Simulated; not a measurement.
# Polarity and tunnelling in TaN/SiC/NbB2, part 6 of 6

Aim: does the conductance of TaN/SiC/NbB2 change when the barrier's polarity is reversed? The lower electrode is TaN rock salt(111), the upper one NbB2 AlB2(0001); the barrier is SiC wurtzite(0001) (whole bilayers). In the first transport cell, after relaxation, the nearest pair of electrode and barrier is Ta–C at 2.15 Å, along the normal, at the lower face and Nb–C at 2.67 Å, along the normal, at the upper one. All share a net of side 3.125 Å, which strains the lower electrode by +0.0 %, the upper one by +0.5 % and the barrier by +1.1 %, against typed lattice constants near PBE's. The first steps treat the bulk electrodes alone.

PBE DFT, plane waves, PAW files (the session's first sound run).

So far, transmission at the Fermi level (a spin, zone mean): step 5 (the open system: T(E), polarity C face on the lower electrode, gap between the …) 0.0146; step 6 (conductance on a fine mesh, polarity C face on the lower electrode, gap between …) 0.00938; step 8 (transmission over a wide range of energy, polarity Si face on the lower …) 0.0173; step 9 (conductance on a fine mesh, polarity Si face on the lower electrode, gap …) 0.0222.

**11. A check of the settings**

This step: PBE DFT, plane waves, PAW files; ballistic transmission by layer matching between semi-infinite leads; changed: output.transmission.e_range = [-0.02, 0.02], output.transmission.de = 0.01.

System of this step: TaN/SiC/NbB2. The cell holds 45 atoms: 8 Ta, 7 N, 4 C, 4 Si, 8 Nb and 14 B. Cell: a = 3.125 Å, b = 3.125 Å, c = 67.377 Å, α = 90.0°, β = 90.0°, γ = 120.0°. Regions: left electrode, 15 atoms (8 Ta and 7 N); barrier, 8 atoms (4 C and 4 Si); right electrode, 22 atoms (8 Nb and 14 B). Vacuum lies along c.

This run repeats an earlier one, its twin (the spectrum run, 8 atomic planes between the electrodes, C face on the lower electrode), with two settings changed (output.transmission.e_range, output.transmission.de; files written aside). The setting was drawn as a possible misstep, on purpose. Where the input is shown as a difference, that is against the step before, not the twin.

File input.yaml:

```yaml
crystal:
  lattice:
    - [3.125, 0.0, 0.0]
    - [-1.5625, 2.7063293868, 0.0]
    - [0.0, 0.0, 67.3769018436]
  atoms:
    - { symbol: Ta, position: [0.33333333, 0.66666667, 0.1038931712] }
    - { symbol: "N", position: [0.66666667, 0.33333333, 0.1227877109] }
    - { symbol: Ta, position: [0.0, 0.0, 0.1416822505] }
    - { symbol: "N", position: [0.33333333, 0.66666667, 0.1605767901] }
    - { symbol: Ta, position: [0.66666667, 0.33333333, 0.1794713297] }
    - { symbol: "N", position: [0.0, 0.0, 0.1983658694] }
    - { symbol: Ta, position: [0.33333333, 0.66666667, 0.217260409] }
    - { symbol: "N", position: [0.66666667, 0.33333333, 0.2361549486] }
    - { symbol: Ta, position: [0.0, 0.0, 0.2550494883] }
    - { symbol: "N", position: [0.33333333, 0.66666667, 0.2739440279] }
    - { symbol: Ta, position: [0.66666667, 0.33333333, 0.2928385675] }
    - { symbol: "N", position: [0.0, 0.0, 0.3117331071] }
    - { symbol: Ta, position: [0.33333333, 0.66666667, 0.3306276468] }
    - { symbol: "N", position: [0.66666667, 0.33333333, 0.3495221864] }
    - { symbol: Ta, position: [0.0, 0.0, 0.369261845] }
    - { symbol: C, position: [0.0, 0.0, 0.4012276138] }
    - { symbol: Si, position: [0.33333333, 0.66666667, 0.4092930233] }
    - { symbol: C, position: [0.33333333, 0.66666667, 0.4383903837] }
    - { symbol: Si, position: [0.0, 0.0, 0.4469304883] }
    - { symbol: C, position: [0.0, 0.0, 0.4758643057] }
    - { symbol: Si, position: [0.33333333, 0.66666667, 0.4844328933] }
    - { symbol: C, position: [0.33333333, 0.66666667, 0.5132831988] }
    - { symbol: Si, position: [0.0, 0.0, 0.5221832437] }
    - { symbol: Nb, position: [0.33333333, 0.66666667, 0.5529458132] }
    - { symbol: B, position: [0.66666667, 0.33333333, 0.5761615997] }
    - { symbol: B, position: [0.0, 0.0, 0.5761615997] }
    - { symbol: Nb, position: [0.33333333, 0.66666667, 0.6007727711] }
    - { symbol: B, position: [0.66666667, 0.33333333, 0.6253839426] }
    - { symbol: B, position: [0.0, 0.0, 0.6253839426] }
    - { symbol: Nb, position: [0.33333333, 0.66666667, 0.6499951141] }
    - { symbol: B, position: [0.66666667, 0.33333333, 0.6746062856] }
    - { symbol: B, position: [0.0, 0.0, 0.6746062856] }
    - { symbol: Nb, position: [0.33333333, 0.66666667, 0.699217457] }
    - { symbol: B, position: [0.66666667, 0.33333333, 0.7238286285] }
    - { symbol: B, position: [0.0, 0.0, 0.7238286285] }
    - { symbol: Nb, position: [0.33333333, 0.66666667, 0.7484398] }
    - { symbol: B, position: [0.66666667, 0.33333333, 0.7730509714] }
    - { symbol: B, position: [0.0, 0.0, 0.7730509714] }
    - { symbol: Nb, position: [0.33333333, 0.66666667, 0.7976621429] }
    - { symbol: B, position: [0.66666667, 0.33333333, 0.8222733144] }
    - { symbol: B, position: [0.0, 0.0, 0.8222733144] }
    - { symbol: Nb, position: [0.33333333, 0.66666667, 0.8468844858] }
    - { symbol: B, position: [0.66666667, 0.33333333, 0.8714956573] }
    - { symbol: B, position: [0.0, 0.0, 0.8714956573] }
    - { symbol: Nb, position: [0.33333333, 0.66666667, 0.8961068288] }
kpoints:
  mp_grid: { grid: [12, 12, 1] }
scf:
  occupations: { method: fermi_dirac, width: 0.1 }
  max_iter: 150
hamiltonian:
  xc: pbe
output:
  transmission:
    kmesh: [12, 12]
    e_range: [-0.02, 0.02]
    de: 0.01
    leads: [[6, 8], [33, 36]]
  dos: { projected: true, e_range: [-6, 5], de: 0.05 }
  write_potential: true
  write_density: true
  volumetric_format: npy
```

On the command line:

```sh
$ dft run input.yaml --threads 4 --pin off --max-ram 10240MiB --backend cpu --events-out ev --progress --plain --runs-dir out
```

Numbers of over 12 decimals in the logs are rounded to 6 here.

The log of the run:

```text
[...]
Crystal: 45 atoms, lattice volume = 569.825 Å³
Basis set: ecut = 420 eV, 11037 PW (Γ)
Bands: 204, of which v1, the nominal top of the filled ones, is band 159 counted from 1 (158 counted from 0)
Symmetry: 6 space group operations
[...]
k-points: 19 of 144 (time reversal used)
[...]
SCF iter   1: F=—  HF=-124320.249778 eV  |F-HF|=—  |Δ(HF+E_count)|=         —  Δρ=1.01e-2  dr2=2.10e2  ethr=1.77e-3  ⟨swp⟩=8.2  Hψ=19351  notcnv=0  defer=15
[...]
SCF iter  10: F=-124319.775709 eV  HF=-124319.775709 eV  |F-HF|=3.61e-9  |Δ(HF+E_count)|=   7.77e-9  Δρ=1.09e-6  dr2=1.27e-8  ethr=3.15e-11  ⟨swp⟩=13.8  Hψ=12575  notcnv=0
SCF 1 converged in 10 iterations: F = -124319.775709 eV  dr2 = 1.27e-8
[...]
transmission: 108 of 1045 steps passed
transmission: 210 of 1045 steps passed
[...]
transmission: 1045 of 1045 steps passed
[...]
SCF converged after 10 iterations
Free energy (F): -124319.775709 eV
[...]
Internal energy: -124319.234184 eV  (E = F + TS)
E sigma→0 (E₀):  -124319.504946 eV
Entropy (-TS):   -0.541525 eV (-12.034 meV/atom)
Fermi energy:    13.854045 eV
[...]
--- Band table (eV; the first three rows and the last of 19) ---
  k-point 0: bands = [... 155 lower, 12.8388, 12.8635, 12.8635, 12.9050, 13.0571, 13.1507, 13.1507, 13.3496, ... 41 higher]
  k-point 1: bands = [... 155 lower, 12.8849, 12.9089, 13.0372, 13.0669, 13.1454, 13.1762, 13.2568, 13.3461, ... 41 higher]
  k-point 2: bands = [... 155 lower, 13.1694, 13.2125, 13.3246, 13.3723, 13.5003, 13.5785, 13.5851, 13.6795, ... 41 higher]
  k-point 18: bands = [... 155 lower, 13.6196, 13.9622, 14.0814, 14.0873, 14.3213, 14.3631, 14.4957, 14.5909, ... 41 higher]
--- Transmission ---
  basis      : 73 plane waves across, 55 finite elements along
  points     : 19, standing for a mesh of 12 x 12
[...]
channels       : 1.875000e0 a spin
[...]
slowest decay  : 0.0248 /Å at (0.3333, 0.3333)
[...]
channels       : 1.326389e0 a spin
[...]
slowest decay  : 0.0365 /Å at (0.3333, 0.3333)
  junction   : crystal 0 to crystal 1, 17.06 to 46.86 Å
    transmission   : 1.456237e-2 a spin
[...]
```

Run time: 2.5 min. Hardware: 4 threads of Arm Neoverse V2, shared host; peak memory 4.1 GiB; 10 min of CPU time.

This number moved little. The transmission at the Fermi level, both spins, is 0.0291 against 0.0291 in the twin: no change within 1 %.

The two runs compared:

```csv
quantity,this run,sound run,difference
"transmission at the Fermi level (a spin, zone mean)",0.014562,0.014565,-2.4e-6
```

**12. Results**

```
conductance, C face on the lower electrode  : 7.5e12 S/m²
conductance, Si face on the lower electrode : 2.4e13 S/m²
```

**Reading.** The two polarities differ in conductance by a factor of 3.2, the better conductor being «Si face on the lower electrode», by more than the error estimates. The ratio includes whatever the relaxation rebuilt at the faces. The polarity here is that of growth: the two cells are two junctions, and whether a field could switch one into the other isn't tested. The distance between the electrodes differs too: it is 12.38 against 12.79 Å. The program's largest error estimate on these conductances is 48 %, from the leads' potential steps, in the run that gave 7.5e12 S/m². No spin-orbit coupling, phonons, disorder or image charges enter; the interfaces are ordered, one cell wide and lattice-matched by strain. Semilocal gaps are too small, which can bring a band edge of the barrier nearer to the Fermi level than it is.

[Logs are printed without paths, hosts, clocks, repeated set-up lines and the standing remarks that a program may print on its own settings, such as how far it seeks lower states.]

[Hosts, paths, dates, database ids (printed as entryN), source tags and the programs' standing remarks are cut or masked in the printed files.]
